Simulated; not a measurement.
# Scatterers in a linear Hg chain, part 3 of 6

Which defect blocks the current most, and in which spin?

DFT PBE, plane waves, PAW; relaxation of a chain's period (the session's first sound run).

So far, absolute moment (μB): step 4 (relaxation of the scattering region, 13 atoms, spin …) 5.15.

**5. Transmission between the leads, 13 atoms, spin collinear, defect one Hg replaced by Mn**

This step: DFT PBE, plane waves, PAW; transmission of a junction in a chain.

The cell is now read as a scatterer between two semi-infinite leads, named by two sites one period apart. The scattering states in its self-consistent potential are matched to the leads' states at each energy. One point across is taken, as for a wire in vacuum.

Contents of input.yaml:

```yaml
crystal:
  lattice:
    - [7.5, 0.0, 0.0]
    - [0.0, 7.5, 0.0]
    - [0.0, 0.0, 46.0995085135]
  atoms:
    - { symbol: Hg, position: [0.5, 0.5, -2.0e-10] }
    - { symbol: Hg, position: [0.5, 0.5, 0.0767128293] }
    - { symbol: Hg, position: [0.5, 0.5, 0.1534256588] }
    - { symbol: Hg, position: [0.5, 0.5, 0.2301384883] }
    - { symbol: Hg, position: [0.5, 0.5, 0.3208360692] }
    - { symbol: Hg, position: [0.5, 0.5, 0.3948844777] }
    - { symbol: Mn, position: [0.5, 0.5, 0.4602684677], spin: 4.66 }
    - { symbol: Hg, position: [0.5, 0.5, 0.525721881] }
    - { symbol: Hg, position: [0.5, 0.5, 0.5994917901] }
    - { symbol: Hg, position: [0.5, 0.5, 0.6833354675] }
    - { symbol: Hg, position: [0.5, 0.5, 0.7698615118] }
    - { symbol: Hg, position: [0.5, 0.5, 0.8465743413] }
    - { symbol: Hg, position: [0.5, 0.5, 0.9232871708] }
magnetization:
  spin_polarized: true
kpoints:
  mp_grid: { grid: [1, 1, 3] }
scf:
  occupations: { method: fermi_dirac, width: 0.05 }
hamiltonian:
  xc: pbe
output:
  transmission:
    e_range: [-2, 2]
    de: 0.035
    kmesh: [1, 1]
    reduced_basis: true
    leads: [[12, 0]]
  dos: { projected: true, e_range: [-4, 3] }
  write_potential: true
  write_density: true
  volumetric_format: npy
  elf: true
```

On the command line:

```bash
dft run input.yaml --threads 4 --pin off --max-ram 8192MiB --backend cpu --events-out ev --progress --plain --runs-dir out
```

Numbers of over 12 decimals in the logs are rounded to 6 here.

What it wrote:

```text
[...]
Crystal: 13 atoms, lattice volume = 2593.097 Å³
Basis set: ecut = 420 eV, 50723 PW (Γ)
Bands: 156, of which v1, the nominal top of the filled ones, is band 128 counted from 1 (127 counted from 0)
Symmetry: 8 space group operations
[...]
k-points: 2 of 3 (time reversal used)
[...]
Starting moments: Σ|m| = 4.66 μB on 1 of 13 sites
[...]
SCF iter  13: F=-169655.316901 eV  HF=-169655.316901 eV  |F-HF|=2.68e-9  |Δ(HF+E_count)|=  6.98e-10  Δρ=2.71e-7 (↑6.07e-8 ↓2.71e-7)  dr2=3.63e-9  dr2_m=5.02e-10  M=5.000 μB ∫|m|=5.147 μB  ethr=6.29e-12  ⟨swp⟩=19.2  Hψ=3654  notcnv=0
SCF 1 converged in 13 iterations: F = -169655.316901 eV  dr2 = 3.63e-9
[...]
transmission: 116 of 696 steps passed
transmission: 174 of 696 steps passed
[...]
transmission: 696 of 696 steps passed
WARN: The input density's exchange-correlation potential varies sharply where the density is thin. Do not read a vacuum level from v_tot or v_xc, or from such a field of the output density. On a cell that repeats whose density bears no net charge and no dipole along the vacuum's axis use v_es (v_loc + v_h of the components); under efield.dipole_correction with no amplitude use v_es + v_field, which holds any external [...]
Second SCF, for the conductance: iteration 1, dr2 1.036e-4 eV
Second SCF, for the conductance: iteration 2, dr2 5.902e-5 eV
Second SCF, for the conductance: iteration 3, dr2 8.365e-6 eV
Second SCF, for the conductance: iteration 4, dr2 1.238e-6 eV
Second SCF, for the conductance: iteration 5, dr2 2.634e-7 eV
Second SCF, for the conductance: iteration 6, dr2 1.269e-7 eV
Second SCF, for the conductance: iteration 7, dr2 7.431e-8 eV
transmission: 116 of 696 steps passed
transmission: 174 of 696 steps passed
[...]
transmission: 696 of 696 steps passed
SCF converged after 13 iterations
the last check of whether an eigenvalue changes by more than its tolerance under the output density was not made (no_room)
Magnetization: 5.0000 μB (130.0000 up, 125.0000 down)
Absolute magnetization: 5.1490 μB (∫|ρ↑−ρ↓|, with the PAW one-centre terms)
[...]
Per-site moments (μB) at R_I (Å): [(8.157756723586108e-6, 1.458775), (3.224317526688488e-5, 1.458775), (0.000144097, 1.458775), (0.000661134, 1.458775), (0.00966261, 1.408108), (0.027580, 1.243345), (4.661327, 1.243345), (0.027311, 1.244665), (0.00962985, 1.402812), (0.00145694, 1.594375), (0.000113413, 1.458775), (2.487929681426096e-5, 1.458775), (6.847869842456045e-6, 1.458775)]
Free energy (F): -169655.316901 eV
[...]
Internal energy: -169655.312277 eV  (E = F + TS)
E sigma→0 (E₀):  -169655.314589 eV
Entropy (-TS):   -0.004624 eV (-0.356 meV/atom)
Fermi energy:    -1.547407 eV
[...]
--- Band table (eV) ---
  k-point 0 ↑: bands = [... 124 lower, -4.5276, -4.4109, -4.1646, -3.9008, -3.5475, -2.3942, -0.2784, -0.0626, ... 24 higher]
  k-point 1 ↑: bands = [... 124 lower, -4.5420, -4.3649, -4.2023, -3.8850, -3.5515, -2.3937, -0.3116, 0.0275, ... 24 higher]
  k-point 0 ↓: bands = [... 124 lower, -1.7952, -1.2597, -1.2355, -1.2214, -1.1283, -1.1283, -0.0919, -0.0464, ... 24 higher]
  k-point 1 ↓: bands = [... 124 lower, -1.7950, -1.2592, -1.2355, -1.2214, -1.1283, -1.1283, -0.1815, 0.1134, ... 24 higher]
--- Transmission ---
  basis      : 497 plane waves across, 58 finite elements along
  points     : 1, standing for a mesh of 1 x 1
  filling    : by the input's occupations and mesh, since a second SCF (7 iterations) under fermi_dirac of width 0.025852 eV on a mesh of 1 x 1 x 3 was given up (it leaves the leads farther from neutral, as where the junction pins its level). The conductance of leads with a gap can be off by orders of magnitude
[...]
crystal 0  : Hg1, at the sites [12, 0], period 3.5364 Å, over 24.75 Å; its Hamiltonian steps by up to 2.2 meV
[...]
filled         : 270.0 meV over the level at which it is neutral
    channels       : 0.000000e0 up, 0.000000e0 down
[...]
slowest decay  : 0.1789 /Å at (0.0000, 0.0000)
  junction   : crystal 0 to crystal 0, 1.77 to 44.33 Å
    transmission   : 0.000000e0 up, 0.000000e0 down
    error estimate : 0.000000e0 up, 0.000000e0 down from the reduction of the transverse basis, at the most 3.453579e-4 at 1.360000 eV
    conductance    : 2.7301e-9 S/m² at 300 K (2.7472e-9 on every other energy)
    error estimate : 0.6 % from the energy spacing and 0.0 % from band edges of the leads and from resonances (wavevectors taken as independent; lower de), 0.1 % from the reduction of the transverse basis, 19.7 % from the steps of its leads' Hamiltonians or their offsets (lay more layers), 100.0 % from the distance to neutral
    resistance     : 2.6359e20 Ω µm² beyond half of each lead's own
```

Run time: 4 min. Hardware: 4 threads of Intel Xeon Platinum 8259CL at 2.50GHz (Skylake/Cascade Lake), shared host; peak memory 5.8 GiB.

Numbers from this step:

```
energy at zero smearing                                         : -169655.3146 eV
transmission at the energy nearest the Fermi level, spin up     : 0
transmission at the energy nearest the Fermi level, spin down   : 0
channels at the energy nearest the Fermi level, spin up         : 0
channels at the energy nearest the Fermi level, spin down       : 0
step of the lead's Hamiltonian                                  : 2.2 meV
slowest decay in the lead at the energy nearest the Fermi level : 0.1789 Å⁻¹
conductance of the junction                                     : 1.98e-23 G₀
```

Table of transmission by energy, zero at the Fermi level:

```csv
energy (eV),spin up,spin down
-2.000,9.3e-4,4.0e-4
-1.895,2.4e-4,8.8e-5
-1.790,0,0
-1.685,0,0
-1.615,0,0
-1.510,0,0
-1.405,0,0
-1.300,0,0
-1.195,0,0
-1.090,0,0
-0.985,0,0
-0.915,0,0
-0.810,0,0
-0.705,0,0
-0.600,0,0
-0.495,0,0
-0.390,0,0
-0.285,0,0
-0.215,0,0
-0.110,0,0
-0.005,0,0
0.100,0,0
0.205,0,0
0.310,0,0
0.415,0,0
0.485,0,0
0.590,0,0
0.695,0,0
0.800,0,0
0.905,0,0
1.010,0,0
1.115,0,0
1.185,0,0
1.290,0,0
1.395,0.195,0.911
1.500,0.238,0.855
1.605,0.255,0.643
1.710,0.271,0.519
1.815,0.295,0.453
1.885,0.315,0.429
```

The open channels of the lead by energy, zero at the Fermi level:

| energy (eV) | spin up | spin down |
| --- | --- | --- |
| -2.000 | 1 | 1 |
| -1.895 | 1 | 1 |
| -1.790 | 0 | 0 |
| -1.685 | 0 | 0 |
| -1.615 | 0 | 0 |
| -1.510 | 0 | 0 |
| -1.405 | 0 | 0 |
| -1.300 | 0 | 0 |
| -1.195 | 0 | 0 |
| -1.090 | 0 | 0 |
| -0.985 | 0 | 0 |
| -0.915 | 0 | 0 |
| -0.810 | 0 | 0 |
| -0.705 | 0 | 0 |
| -0.600 | 0 | 0 |
| -0.495 | 0 | 0 |
| -0.390 | 0 | 0 |
| -0.285 | 0 | 0 |
| -0.215 | 0 | 0 |
| -0.110 | 0 | 0 |
| -0.005 | 0 | 0 |
| 0.100 | 0 | 0 |
| 0.205 | 0 | 0 |
| 0.310 | 0 | 0 |
| 0.415 | 0 | 0 |
| 0.485 | 0 | 0 |
| 0.590 | 0 | 0 |
| 0.695 | 0 | 0 |
| 0.800 | 0 | 0 |
| 0.905 | 0 | 0 |
| 1.010 | 0 | 0 |
| 1.115 | 0 | 0 |
| 1.185 | 0 | 0 |
| 1.290 | 0 | 0 |
| 1.395 | 1 | 1 |
| 1.500 | 1 | 1 |
| 1.605 | 1 | 1 |
| 1.710 | 1 | 1 |
| 1.815 | 1 | 1 |
| 1.885 | 1 | 1 |

Projected DOS an atom over height of the atomic layer and energy from the Fermi level. Layers: Hg Hg Hg Hg Hg Mn Hg Hg Hg Hg Hg Hg Hg (hydrogen named only where alone); broadened by a Gaussian of 0.15 eV, since few k-points sample the long cell.

Ten even steps from '0' (0.0 states/eV) to '9' (11.1 states/eV), each cell a mean:
```
0000000000000
0000000000000
0000000000000
0000020000000
0000090000000
0000040000000
0000010000000
0000010000000
0000000000000
0000010000000
0000000000000
0000000000000
0000000000000
0000000000000
0000000000000
0000000000000
0000000110000
0001000100000
0001000010000
0010010010000
0110050001101
2200190001211
```
Columns: height of the atomic layer (Å) from 3.54 to 46.1 (not evenly spaced); rows upwards: energy from the Fermi level (eV) from -3.98 to 1.47.

Spin density in the ca plane at fractional y = 0.500, with atoms of Hg and Mn within 0.2 Å of it.

Values in e/Å³, 11 rows by 16 columns, each cell a mean:
```
0.0 0.0 0.0 0.0 0.0 0.0 0.0 0.0 0.0 0.0 0.0 0.0 0.0 0.0 0.0 0.0
0.0 0.0 0.0 0.0 0.0 0.0 0.0 0.0 0.0 0.0 0.0 0.0 0.0 0.0 0.0 0.0
0.0 0.0 0.0 0.0 0.0 0.0 0.0 0.0 0.0 0.0 0.0 0.0 0.0 0.0 0.0 0.0
0.0 0.0 0.0 0.0 0.0 0.0 0.0 0.0 0.0 0.1 0.0 0.0 0.0 0.0 0.0 0.0
0.0 0.0 0.0 0.0 0.0 0.0 0.0 0.0 0.1 1.3 0.4 0.0 0.0 0.0 0.0 0.0
0.0 0.0 0.0 0.0 0.0 0.0 0.0 0.0 0.1 4.0 1.1 0.0 0.0 0.0 0.0 0.0
0.0 0.0 0.0 0.0 0.0 0.0 0.0 0.0 0.0 0.6 0.2 0.0 0.0 0.0 0.0 0.0
0.0 0.0 0.0 0.0 0.0 0.0 0.0 0.0 0.0 0.0 0.0 0.0 0.0 0.0 0.0 0.0
0.0 0.0 0.0 0.0 0.0 0.0 0.0 0.0 0.0 0.0 0.0 0.0 0.0 0.0 0.0 0.0
0.0 0.0 0.0 0.0 0.0 0.0 0.0 0.0 0.0 0.0 0.0 0.0 0.0 0.0 0.0 0.0
0.0 0.0 0.0 0.0 0.0 0.0 0.0 0.0 0.0 0.0 0.0 0.0 0.0 0.0 0.0 0.0
```
Columns run along c (16.0 Å, from fractional 0.25 to 0.60 of the cell), rows up along a (7.5 Å). Atoms in or near the plane, at fractional coordinates: Hg at (0.32, 0.50), Hg at (0.39, 0.50), Mn at (0.46, 0.50), Hg at (0.53, 0.50), Hg at (0.60, 0.50).

ELF in the ca plane at fractional y = 0.500, with atoms of Hg and Mn within 0.2 Å of it. It is the smooth field of the valence electrons, not physical close to the nuclei.

Ten even steps from '0' (0.00) to '9' (0.86), each cell a mean:
```
00000000100000000000000026885100000000000000
00000000100000000000000026875100000000000000
00000001111000000000000036875200000000000001
10000012222100001111000136876200001111000012
21000123333200012222100146776310012222000123
31000233333310023333211245555311233333100233
32001334444321133444332233333322334433211234
43101344454431134454433222332233344543311344
43102345665431234565443225774233456654312345
43102445786431235687543237996233457864322356
43102345675431235676543226985233456754312356
43101344555431234555433223552233345554312345
33101344444321133444332222222222344443211344
32000233443310123333321234444321233333201233
21000233333210012332210146765310123332100123
20000122322100001221000146876300011221000012
10000012221000000100000036875200000110000001
00000001110000000000000026875100000000000000
00000000100000000000000026875100000000000000
00000000100000000000000026885100000000000000
```
Columns run along c (16.0 Å, from fractional 0.25 to 0.60 of the cell), rows up along a (7.5 Å). Atoms in or near the plane, at fractional coordinates: Hg at (0.32, 0.50), Hg at (0.39, 0.50), Mn at (0.46, 0.50), Hg at (0.53, 0.50), Hg at (0.60, 0.50).

Electrostatic potential energy in the ca plane at fractional y = 0.500, with atoms of Hg and Mn within 0.2 Å of it. With pseudopotentials it is smooth inside the atoms' cores, unlike the true potential.

Ten even steps from '0' (-47 eV) to '9' (2 eV), each cell a mean:
```
99999999999999999999999999999999999999999999
99999999999999999999999999999999999999999999
99999999999999999999999999999999999999999999
99999999999999999999999999999999999999999999
99999999999999999999999999999999999999999999
99999999999999999999999999999999999999999999
99999999888999999888999998889999998889999998
99999986446899997535799986557899864458999975
89999972001699984000389862003799720015899840
79999950000489972000179850001688600003899720
79999961000589982000279851002788610004899730
89999984113799986212589974226899841137999862
99999998778999998767899998778999987789999987
99999999999999999999999999999999999999999999
99999999999999999999999999999999999999999999
99999999999999999999999999999999999999999999
99999999999999999999999999999999999999999999
99999999999999999999999999999999999999999999
99999999999999999999999999999999999999999999
99999999999999999999999999999999999999999999
```
Columns run along c (16.0 Å, from fractional 0.25 to 0.60 of the cell; values clipped at the 3rd and 97th percentile), rows up along a (7.5 Å). Atoms in or near the plane, at fractional coordinates: Hg at (0.32, 0.50), Hg at (0.39, 0.50), Mn at (0.46, 0.50), Hg at (0.53, 0.50), Hg at (0.60, 0.50).

The conductance is 2.0e-23 G₀, with 0 spin-up and 0 spin-down channels open in the lead. The lead's Hamiltonian steps by 2.2 meV, which the program lets pass, though it counts in the error estimate. The largest term of the program's error estimate is 100 %.

(Part 3 of 6 ends here.)

[Logs are printed without paths, hosts, clocks, repeated set-up lines and the standing remarks that a program may print on its own settings, such as how far it seeks lower states.]

[Hosts, paths, dates, database ids (printed as entryN), source tags and the programs' standing remarks are cut or masked in the printed files.]
